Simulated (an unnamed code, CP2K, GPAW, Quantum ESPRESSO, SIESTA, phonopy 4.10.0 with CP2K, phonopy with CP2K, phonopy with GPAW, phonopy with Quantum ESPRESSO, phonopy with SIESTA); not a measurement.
# LaInSe3 (Pm-3m): frozen phonons in the unit cell, part 3 of 3

Is this structure of LaInSe3 (Pm-3m) stable at the zone centre, and do the programs agree?

Quantum ESPRESSO 7.5; DFT PBEsol, plane waves, GBRV ultrasoft pseudopotentials (first level; the others are named where they enter).

So far, highest optical zone-centre mode (no LO-TO term) (cm⁻¹): step 5 (from forces to phonons, Quantum ESPRESSO PBEsol (own cell)) 265; step 8 (from forces to phonons, GPAW LDA (own cell)) 272; step 11 (force constants by phonopy, SIESTA PBEsol SZP) 303.

The structure was built from a prototype and need not be the compound's stable phase.

## Step 14: Force constants by phonopy, CP2K GFN1-xTB

Level of this step: GFN1-xTB tight binding, periodic (phonopy 4.10.0 with CP2K).

Input file phonons.py:

```python
import numpy as np
import phonopy

ph = phonopy.load('phonopy_disp.yaml', produce_fc=False, is_nac=False)
f = np.load('forces.npy')
ph.forces = f - f.mean(axis=1, keepdims=True)
ph.produce_force_constants()
ph.symmetrize_force_constants()
ph.run_qpoints([[0, 0, 0]])
print('THz', np.round(ph.qpoints.frequencies[0], 3))
ph.set_irreps([0, 0, 0], degeneracy_tolerance=0.05)
ph.show_irreps()
```

Started as:

```bash
python phonons.py
```

Output:

```text
THz [-1.284 -1.284 -1.284 -0.543 -0.543 -0.543  0.     0.     0.     2.366
  2.366  2.366  8.34   8.34   8.34 ]

-------------------------------
  Irreducible representations
-------------------------------
q-point: [0. 0. 0.]
Point group: m-3m
Point group at q-point: m-3m

Original rotation matrices:

     1         2         3         4         5         6
 --------  --------  --------  --------  --------  --------
  1  0  0  -1  0  0   0 -1  0   0  1  0  -1  0  0   1  0  0
  0  1  0   0 -1  0   1  0  0  -1  0  0   0 -1  0   0  1  0
  0  0  1   0  0 -1   0  0  1   0  0 -1   0  0  1   0  0 -1

     7         8         9        10        11        12
 --------  --------  --------  --------  --------  --------
[...]
13        14        15        16        17        18
 --------  --------  --------  --------  --------  --------
[...]
37        38        39        40        41        42
[...]
43        44        45        46        47        48
[...]
Transformation matrix:

 1.000  0.000  0.000
 0.000  1.000  0.000
[...]
C2        sgd       C3        S6        C4        S4
[...]
C3        S6        C2        sgd       C3        S6
[...]
C4        S4        C3        S6        C4        S4
[...]
C3        S6        C2        sgd       C3        S6
 --------  --------  --------  --------  --------  --------
[...]
C2        sgd       C3        S6        C4        S4
 --------  --------  --------  --------  --------  --------
[...]
0  0 -1   0  0  1   0  0 -1   0  0  1   0  0 -1   0  0  1
  0 -1  0   0  1  0  -1  0  0   1  0  0   0  1  0   0 -1  0

Character table:

  1 (  -1.284): T2u
    ( 3,   0.0) ( 3, 180.0) ( 1, 180.0) ( 1,   0.0) ( 1, 180.0) ( 1,   0.0)
    ( 1, 180.0) ( 1,   0.0) ( 1, 180.0) ( 1,   0.0) ( 1,   0.0) ( 1, 180.0)
    ( 1, 180.0) ( 1,   0.0) ( 1,   0.0) ( 1, 180.0) ( 0,   0.0) ( 0,   0.0)
[...]
4 (  -0.543): T1u
[...]
7 (   0.000): T1u
[...]
10 (   2.366): T1u
[...]
13 (   8.340): T1u
[...]
( 0,   0.0) ( 0,   0.0) ( 1, 180.0) ( 1,   0.0) ( 0,   0.0) ( 0,   0.0)
    ( 1, 180.0) ( 1,   0.0) ( 0,   0.0) ( 0,   0.0) ( 1,   0.0) ( 1, 180.0)
```

Worked out from the results:

- highest optical zone-centre mode (no LO-TO term): 278.2 cm⁻¹
- lowest optical zone-centre mode: -42.83 cm⁻¹

No LO-TO term; unit eigenvectors of the mass-weighted matrix. The modes at Γ (shares of kinetic energy by element, %) (negative means imaginary):

| mode | frequency (cm⁻¹) | symmetry | La % | In % | Se % |
| --- | --- | --- | --- | --- | --- |
| 1 | -42.8 | T2u | 0 | 0 | 100 |
| 2 | -42.8 | T2u | 0 | 0 | 100 |
| 3 | -42.8 | T2u | 0 | 0 | 100 |
| 4 | -18.1 | T1u | 62 | 0 | 38 |
| 5 | -18.1 | T1u | 62 | 0 | 38 |
| 6 | -18.1 | T1u | 62 | 0 | 38 |
| 7 | 0.0 | T1u | 28 | 23 | 48 |
| 8 | 0.0 | T1u | 28 | 23 | 48 |
| 9 | 0.0 | T1u | 28 | 23 | 48 |
| 10 | 78.9 | T1u | 10 | 51 | 39 |
| 11 | 78.9 | T1u | 10 | 51 | 39 |
| 12 | 78.9 | T1u | 10 | 51 | 39 |
| 13 | 278.2 | T1u | 0 | 25 | 75 |
| 14 | 278.2 | T1u | 0 | 25 | 75 |
| 15 | 278.2 | T1u | 0 | 25 | 75 |

Displacements in mode 2 (-42.8 cm⁻¹), the largest set to 1:
```
La1  0.00  0.00  0.00
In2  0.00  0.00  0.00
Se3 -0.25  0.33  0.00
Se4  0.25  0.00 -1.00
Se5  0.00 -0.33  1.00
```

Displacements in mode 4 (-18.1 cm⁻¹), the largest set to 1:
```
La1  0.76  0.24  1.00
In2 -0.04 -0.01 -0.06
Se3 -0.54 -0.17 -0.26
Se4 -0.54 -0.06 -0.71
Se5 -0.20 -0.17 -0.71
```

The highest optical mode goes from 265 cm⁻¹ in the first level to 278 cm⁻¹ in the same cell, which was relaxed with PBEsol and not with GFN1-xTB.

## Step 15: Side by side: Quantum ESPRESSO PBEsol GBRV ultrasoft 40 (own cell) and CP2K GFN1-xTB

Numbers from this step:

```yaml
root_mean_square_difference: 66.67 cm⁻¹
largest_difference: 90.59 cm⁻¹
```

Optical modes, paired by symmetry label. Frequencies side by side, by row:

| q (reciprocal lattice) | mode | Quantum ESPRESSO PBEsol GBRV ultrasoft 40 (own cell) (cm⁻¹) | CP2K GFN1-xTB (cm⁻¹) |
| --- | --- | --- | --- |
| 0 0 0 | 1 | -103.5 | -18.12 |
| 0 0 0 | 2 | -103.5 | -18.12 |
| 0 0 0 | 3 | -103.5 | -18.12 |
| 0 0 0 | 4 | -88.58 | -42.83 |
| 0 0 0 | 5 | -88.58 | -42.83 |
| 0 0 0 | 6 | -88.58 | -42.83 |
| 0 0 0 | 7 | -11.67 | 78.92 |
| 0 0 0 | 8 | -11.67 | 78.92 |
| 0 0 0 | 9 | -11.67 | 78.92 |
| 0 0 0 | 13 | 264.6 | 278.2 |
| 0 0 0 | 14 | 264.6 | 278.2 |
| 0 0 0 | 15 | 264.6 | 278.2 |

The largest difference on the solved modes is 90.6 cm⁻¹, 34 % of the first level's highest frequency, on a mode that goes from 12i to 79 cm⁻¹.

## Step 16: The ladder

Results are set side by side.

Optical modes at the zone centre, no LO-TO term. Levels:

| level | volume (Å³/atom) | highest (cm⁻¹) | median (cm⁻¹) | lowest optical (cm⁻¹) | imaginary modes |
| --- | --- | --- | --- | --- | --- |
| Quantum ESPRESSO PBEsol GBRV ultrasoft 40 (own cell) | 27.23 | 264.6 | -50.1 | -103.5 | 9 |
| GPAW LDA 500 (own cell) | 26.49 | 272 | -51.7 | -102.5 | 9 |
| SIESTA PBEsol SZP | 27.23 | 303.4 | -48.8 | -100.8 | 9 |
| CP2K GFN1-xTB | 27.23 | 278.2 | 30.4 | -42.8 | 6 |

The highest mode spans 264.6 to 303.4 cm⁻¹ over the rows.

## Step 17: Summary of results

| Property | Result |
| --- | --- |
| space group after relaxation | Pm-3m |
| highest and lowest optical mode, Quantum ESPRESSO PBEsol GBRV ultrasoft 40 (own cell) | 265 and -104 cm⁻¹ |
| highest and lowest optical mode, GPAW LDA 500 (own cell) | 272 and -102 cm⁻¹ |
| highest and lowest optical mode, SIESTA PBEsol SZP | 303 and -101 cm⁻¹ |
| highest and lowest optical mode, CP2K GFN1-xTB | 278 and -43 cm⁻¹ |
| highest optical zone-centre mode (no LO-TO term) (first level) | 264.6 cm⁻¹ |

What this shows: With Quantum ESPRESSO PBEsol the optical modes of LaInSe3 at the zone centre run from 104i to 265 cm⁻¹, so the structure is a saddle point at this level. In the first level's cell, SIESTA PBEsol SZP misses Quantum ESPRESSO PBEsol GBRV ultrasoft 40 by 7.4 %, and CP2K GFN1-xTB, the farthest, misses it by 25 % of its highest frequency (root mean square). Each in its own relaxed cell, GPAW LDA 500 misses Quantum ESPRESSO PBEsol GBRV ultrasoft 40 by 1.5 % of its highest frequency (root mean square). Of the further levels GPAW LDA 500 (own cell) and SIESTA PBEsol SZP stand closest, 6.0 % apart by the same measure. Imaginary modes count as negative numbers here; near zero a small change of the force constants moves a frequency far, so these shares overstate differences in soft modes and another measure could rank the levels otherwise. Every level has imaginary modes at the zone centre, so this structure is a saddle point. Fitted and semiempirical models are trusted only near the systems that they were fitted to. These are harmonic frequencies at zero temperature: anharmonic shifts and linewidths and thermal expansion are left out. Spin-orbit coupling is left out, which can matter for the heavy elements here. In a metal the frequencies hang on the k mesh and the smearing, most of all near Kohn anomalies. The unnamed code's run uses PAW files made for PBE under another functional. The structure is a hypothetical one, built on a prototype. The electrons are smeared by 0.0999611 and 0.1 eV in the forces, which acts like an electron temperature; in a metal or semimetal, modes can move by several per cent with it and with the k mesh.

Wall times in the study that this comes from, which may hold more runs than are used here (LaInSe3, 5 atoms), all on 4 threads of Arm Neoverse V1, shared host:

| program | run | level | k-mesh | cutoff | basis | supercell | wall time |
| --- | --- | --- | --- | --- | --- | --- | --- |
| unnamed code | SCF | PBEsol | 4×4×4 | 420 eV | – | – | 2.8 s |

[Host names and launcher messages were left out of these logs when they were recorded.]

[Logs are printed without paths, hosts, clocks, repeated set-up lines and the standing remarks that a program may print on its own settings, such as how far it seeks lower states.]

[Hosts, paths, dates, database ids (printed as entryN), source tags and the programs' standing remarks are cut or masked in the printed files.]
